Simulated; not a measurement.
Computed results, one entry a study.

```
linear Ir chain, moments started antiparallel under tension and compression
1.0
     7.50000    0.00000    0.00000
     0.00000    7.50000    0.00000
     0.00000    0.00000    4.55512
Ir
2
Direct
  0.50000 0.50000 0.00000
  0.50000 0.50000 0.50000
# method: DFT PBE, plane waves, PAW; relaxation of a chain's period (and 1 further level or step)
# program: unnamed code
# settings of one run: cutoff 420 eV, 1×1×15 k-mesh, Fermi-Dirac occupations, smearing width 0.05 eV, collinear spin, starting moments 1 -1 μB
# cost: 11 runs, 9.1 min in all on 4 threads of Arm Neoverse V2, shared host (the runs of this entry)
# notes: In doubt: warnings of the run leave room for a lower electronic state (in some of the runs), so energies may not be the lowest and differences between runs may mislead. Values taken over the cell’s volume include its vacuum. The program’s warnings: seeded moment not kept. Spin-orbit coupling is left out. Spin-orbit coupling is left out, which matters for the bands of heavy atoms. No search over magnetic orders was made; another may lie lower.
# relaxed cell length: 4.555 Å
# conductance at period × 0.88: 5.04 G₀
# conductance at period × 1.0: 5.00 G₀
# conductance at period × 1.13: 4.50 G₀
# conductance at period × 1.3: 3.79 G₀
# absolute moment at period × 0.88: 0.732 μB
# absolute moment at period × 1.0: 1.33 μB
# absolute moment at period × 1.3: 3.85 μB
```

[Logs are printed without paths, hosts, clocks, repeated set-up lines and the standing remarks that a program may print on its own settings, such as how far it seeks lower states.]

[Hosts, paths, dates, database ids (printed as entryN), source tags and the programs' standing remarks are cut or masked in the printed files.]
